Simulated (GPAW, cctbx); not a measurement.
## What do these deviations say about the bonding?

AlNi, Pm-3m (no. 221), a = 2.8870 Å, b = 2.8870 Å, c = 2.8870 Å, α = 90.00°, β = 90.00°, γ = 90.00°.

| atom | mult. | x | y | z |
| --- | --- | --- | --- | --- |
| Ni1 | 1 | 0 | 0 | 0 |
| Al1 | 1 | 1/2 | 1/2 | 1/2 |

The cell is fixed at the measured lattice constants.

Absolute values of the static structure factors of the conventional cell from DFT (PBE, GPAW) against free spherical atoms, in electrons:

| hkl | d (Å) | free atoms | crystal |
| --- | --- | --- | --- |
| 010 | 2.887 | 13.45 | 13.65 |
| 011 | 2.041 | 28.98 | 28.93 |
| 111 | 1.667 | 10.73 | 10.77 |
| 020 | 1.444 | 24.44 | 24.45 |
| 021 | 1.291 | 9.01 | 8.99 |
| 121 | 1.179 | 21.33 | 21.38 |
| 022 | 1.021 | 18.97 | 19.00 |
| 030 | 0.962 | 7.05 | 7.01 |
| 122 | 0.962 | 7.05 | 7.02 |
| 031 | 0.913 | 17.12 | 17.11 |

**Question.** Which way does charge move, and which reflections show it best?

Project each element's phase sum on the total phase. |F| rises if density moves to atoms that scatter in phase and falls if it moves to atoms that scatter against it; the rule is for low angles, since changes of shape take over beyond. Where all elements are in phase the terms compete, and the compactness of the donor's and the acceptor's density matters too.

| hkl | Ni in phase | Al in phase | change (e) | (%) |
| --- | --- | --- | --- | --- |
| 010 | +1.0 | -1.0 | +0.21 | +1.5 |
| 011 | +1.0 | +1.0 | -0.04 | -0.2 |
| 111 | +1.0 | -1.0 | +0.03 | +0.3 |
| 020 | +1.0 | +1.0 | +0.01 | 0.0 |
| 021 | +1.0 | -1.0 | -0.01 | -0.2 |
| 121 | +1.0 | +1.0 | +0.04 | +0.2 |
| 022 | +1.0 | +1.0 | +0.02 | +0.1 |
| 030 | +1.0 | -1.0 | -0.04 | -0.6 |

Low-angle reflections that set elements apart and change by more than 0.05 e: 010. The sign fits a gain of density on Ni and a loss on Al. The best witness is 010, +1.5 %, where Ni enters with +1.0. The real-space density agrees: Voronoi charges Ni -0.19, Al +0.19 e. The shortest bond, Ni–Al, has Δρ = +0.01 e/Å³ at its midpoint.

Run times and hardware (AlNi), on shared hosts:

| program | run | level | atoms | k-mesh | cutoff | hardware | wall time |
| --- | --- | --- | --- | --- | --- | --- | --- |
| GPAW | SCF and density | PBE | 2 | 17×17×17 | 900 eV | 4 MPI ranks of Arm Neoverse V1 | 15 s |
| cctbx | structure factors | – | – | – | – | 1 thread of Arm Neoverse V1 | 0.27 s |

Each time is that of one step. Some steps read the files of earlier runs, which need not all be listed here.
